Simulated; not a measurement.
# Ag(111) / 3 layers Au(111) / Ag(111): resistance against film thickness, part 2 of 2

How does the resistance across the layers grow with the film in Ag(111) / 3 layers Au(111) / Ag(111)?

unnamed code; plane-wave DFT, LDA, PAW files; ballistic transport by layer matching (Landauer), zero bias.

So far. Step 4 (With 6 layers, film layers 6): The conductance of the junction is 8.0e14 S/m², 0.21 % under the 8.0e14 S/m² of the last finished run, within the error estimates, leads' steps apart, of 4 and 3.7 %.

### 5. With 8 layers, film layers 8

The stack now holds 8 film layers; the k-mesh follows the cell, and the energies span -0.27 to 0.27 eV.

System of this step: Ag(111) / 8 layers Au(111) / Ag(111). The cell holds 16 atoms: 8 Ag and 8 Au. Its edges and angles: a = 2.889 Å, b = 2.889 Å, c = 37.674 Å, α = 92.2°, β = 87.8°, γ = 120.0°. It derives from Ag and Au. Regions: lead, 8 atoms (8 Ag); films, 8 atoms (8 Au). The structure is stacked along c, and the current runs across the ab planes.

Input file input.yaml:

```yaml
crystal:
  lattice:
    - [2.8893797293, 0.0, 0.0]
    - [-1.4446898646, 2.5022762467, 0.0]
    - [1.4446898646, -0.8340920822, 37.6367544703]
  atoms:
    - { symbol: Ag, position: [0.9895529042, 0.0104470958, 0.0313412873] }
    - { symbol: Ag, position: [0.301992046, 0.698007954, 0.0940238619] }
    - { symbol: Ag, position: [0.6144311878, 0.3855688122, 0.1567064365] }
    - { symbol: Ag, position: [0.9268703296, 0.0731296704, 0.2193890111] }
    - { symbol: Au, position: [0.2393703296, 0.7606296704, 0.2818890111] }
    - { symbol: Au, position: [0.5519311878, 0.4480688122, 0.3442064365] }
    - { symbol: Au, position: [0.864492046, 0.135507954, 0.4065238619] }
    - { symbol: Au, position: [0.1770529042, 0.8229470958, 0.4688412873] }
    - { symbol: Au, position: [0.4896137624, 0.5103862376, 0.5311587127] }
    - { symbol: Au, position: [0.8021746206, 0.1978253794, 0.5934761381] }
    - { symbol: Au, position: [0.1147354788, 0.8852645212, 0.6557935635] }
    - { symbol: Au, position: [0.427296337, 0.572703663, 0.7181109889] }
    - { symbol: Ag, position: [0.739796337, 0.260203663, 0.7806109889] }
    - { symbol: Ag, position: [0.0522354788, 0.9477645212, 0.8432935635] }
    - { symbol: Ag, position: [0.3646746206, 0.6353253794, 0.9059761381] }
    - { symbol: Ag, position: [0.6771137624, 0.3228862376, 0.9686587127] }
kpoints:
  mp_grid: { grid: [15, 15, 1] }
hamiltonian:
  xc: lda
scf:
  occupations: { method: fermi_dirac, width: 0.1 }
output:
  transmission:
    leads: [[0, 1]]
    kmesh: [28, 28]
    e_range: [-0.27, 0.27]
    de: 0.036
  write_potential: true
  write_density: true
  volumetric_format: npy
```

Command:

```bash
dft run input.yaml --threads 4 --pin off --max-ram 8192MiB --backend cpu --events-out ev --progress --plain --runs-dir out
```

Elapsed: 2.4 min, on 4 threads of Arm Neoverse V2, shared host; peak memory 2.5 GiB.

Numbers from this step:

| Property | Result |
| --- | --- |
| free energy | -162584.7751 eV |
| energy at zero smearing | -162584.7023 eV |
| Fermi energy | 18.71 eV |
| step of the lead's potential | 1.7 meV |
| estimated errors of the lead's conductance | 0, 3.7, 0 % (band edges, k-mesh, distance from neutral) |
| conductance of the junction | 7.98e14 S/m² |
| junction conductance per cell | 0.7447 G₀ |
| estimated errors of the junction's conductance | 0, 0, 3.9, 0.1, 0.2 % (energy step, band edges, k-mesh, leads' steps, distance from neutral) |
| area resistance that the stack adds (contact term taken off, spin by spin) | 0.06701 fΩ m² |

Per spin. Table of transmission, zone mean by energy, zero at the Fermi level:

```tsv
energy (eV)	transmission, zone mean
-0.270	0.741
-0.234	0.740
-0.198	0.739
-0.162	0.739
-0.126	0.742
-0.090	0.743
-0.054	0.742
-0.018	0.743
0.018	0.746
0.054	0.745
0.090	0.750
0.126	0.757
0.162	0.766
0.198	0.809
0.234	0.808
0.270	0.806
```

The conductance of the junction is 8.0e14 S/m², 0.18 % over the 8.0e14 S/m² of the last finished run, within the error estimates, leads' steps apart, of 3.7 and 3.9 %.

### 6. With 10 layers, film layers 10

The stack now holds 10 film layers; the k-mesh follows the cell, and the energies span -0.27 to 0.27 eV.

System of this step: Ag(111) / 10 layers Au(111) / Ag(111). The cell holds 18 atoms: 8 Ag and 10 Au. Cell: a = 2.889 Å, b = 2.889 Å, c = 42.328 Å, α = 90.0°, β = 90.0°, γ = 120.0°. It derives from Ag and Au. Regions: lead, 8 atoms (8 Ag); films, 10 atoms (10 Au). The structure is stacked along c, and the current runs across the ab planes.

Input file input.yaml:

```yaml
crystal:
  lattice:
    - [2.8893797293, 0.0, 0.0]
    - [-1.4446898646, 2.5022762467, 0.0]
    - [0.0, 0.0, 42.327605748]
  atoms:
    - { symbol: Ag, position: [0.0, 0.0, 0.0278679673] }
    - { symbol: Ag, position: [0.3333333333, 0.6666666667, 0.083603902] }
    - { symbol: Ag, position: [0.6666666667, 0.3333333333, 0.1393398367] }
    - { symbol: Ag, position: [0.0, 0.0, 0.1950757714] }
    - { symbol: Au, position: [0.3333333333, 0.6666666667, 0.2506493649] }
    - { symbol: Au, position: [0.6666666667, 0.3333333333, 0.3060606172] }
    - { symbol: Au, position: [0.0, 0.0, 0.3614718694] }
    - { symbol: Au, position: [0.3333333333, 0.6666666667, 0.4168831216] }
    - { symbol: Au, position: [0.6666666667, 0.3333333333, 0.4722943739] }
    - { symbol: Au, position: [0.0, 0.0, 0.5277056261] }
    - { symbol: Au, position: [0.3333333333, 0.6666666667, 0.5831168784] }
    - { symbol: Au, position: [0.6666666667, 0.3333333333, 0.6385281306] }
    - { symbol: Au, position: [0.0, 0.0, 0.6939393828] }
    - { symbol: Au, position: [0.3333333333, 0.6666666667, 0.7493506351] }
    - { symbol: Ag, position: [0.6666666667, 0.3333333333, 0.8049242286] }
    - { symbol: Ag, position: [0.0, 0.0, 0.8606601633] }
    - { symbol: Ag, position: [0.3333333333, 0.6666666667, 0.916396098] }
    - { symbol: Ag, position: [0.6666666667, 0.3333333333, 0.9721320327] }
kpoints:
  mp_grid: { grid: [15, 15, 1] }
hamiltonian:
  xc: lda
scf:
  occupations: { method: fermi_dirac, width: 0.1 }
output:
  transmission:
    leads: [[0, 1]]
    kmesh: [28, 28]
    e_range: [-0.27, 0.27]
    de: 0.036
  write_potential: true
  write_density: true
  volumetric_format: npy
```

Run time: 69 s. Hardware: 4 threads; peak memory 2 GiB.

This step gave:

```yaml
free_energy: -188314.6800 eV
energy_at_zero_smearing: -188314.5981 eV
fermi_energy: 18.89 eV
step_of_the_lead_s_potential: 2.6 meV
estimated_errors_of_the_lead_s_conductance: 0, 3.7, 0.1 % (band edges, k-mesh, distance from neutral)
conductance_of_the_junction: 7.97e14 S/m²
junction_conductance_per_cell: 0.7441 G₀
estimated_errors_of_the_junction_s_conductance: 0.1, 0, 3.8, 0.2, 0.2 % (energy step, band edges, k-mesh, leads' steps, distance from neutral)
area_resistance_that_the_stack_adds_contact_term_taken_off_spin_by_spin: 0.06774 fΩ m²
```

Per spin. The transmission, zone mean by energy, zero at the Fermi level:

```tsv
energy (eV)	transmission, zone mean
-0.270	0.733
-0.234	0.737
-0.198	0.742
-0.162	0.744
-0.126	0.752
-0.090	0.752
-0.054	0.749
-0.018	0.746
0.018	0.741
0.054	0.741
0.090	0.742
0.126	0.756
0.162	0.762
0.198	0.798
0.234	0.816
0.270	0.805
```

The conductance of the junction is 8.0e14 S/m², 0.069 % under the 8.0e14 S/m² of the last finished run, within the error estimates, leads' steps apart, of 3.9 and 3.8 %.

### 7. The ladder

Times are for 4 threads of Arm Neoverse V2, shared host. The series side by side:

```tsv
no.	film layers	area resistance that the stack adds (contact term taken off, spin by spin) (fΩ m²)	conductance of the junction (S/m²)	time	memory (GiB)
1	3	0.07138	7.95e14	3.2 min	1.3
2	5	0.06703	7.98e14	1.7 min	1.8
3	6	0.06915	7.97e14	1.9 min	2.0
4	8	0.06701	7.98e14	2.4 min	2.5
5	10	0.06774	7.97e14	69 s	2.0
```

### 8. What came out

| Property | Result |
| --- | --- |
| area resistance, 3 layers | 0.0714 fΩ m² |
| area resistance, 5 layers | 0.0670 fΩ m² |
| area resistance, 6 layers | 0.0691 fΩ m² |
| area resistance, 8 layers | 0.0670 fΩ m² |
| area resistance, 10 layers | 0.0677 fΩ m² |

What this shows: The stack adds 0.071 fΩ m² with 3 layers and 0.068 fΩ m² with 10. From 5 layers on no step exceeds the two runs' error estimates together, as expected where only the two interfaces scatter; half the mean, 0.034 fΩ m², is a rough coherent figure for one interface. Atoms sit on ideal sites and aren't relaxed. Spin-orbit coupling is left out, which matters for Au. 1 further run is left out: refused by the program, or repeats without effect or without named leads.

[Logs are printed without paths, hosts, clocks, repeated set-up lines and the standing remarks that a program may print on its own settings, such as how far it seeks lower states.]

[Hosts, paths, dates, database ids (printed as entryN), source tags and the programs' standing remarks are cut or masked in the printed files.]
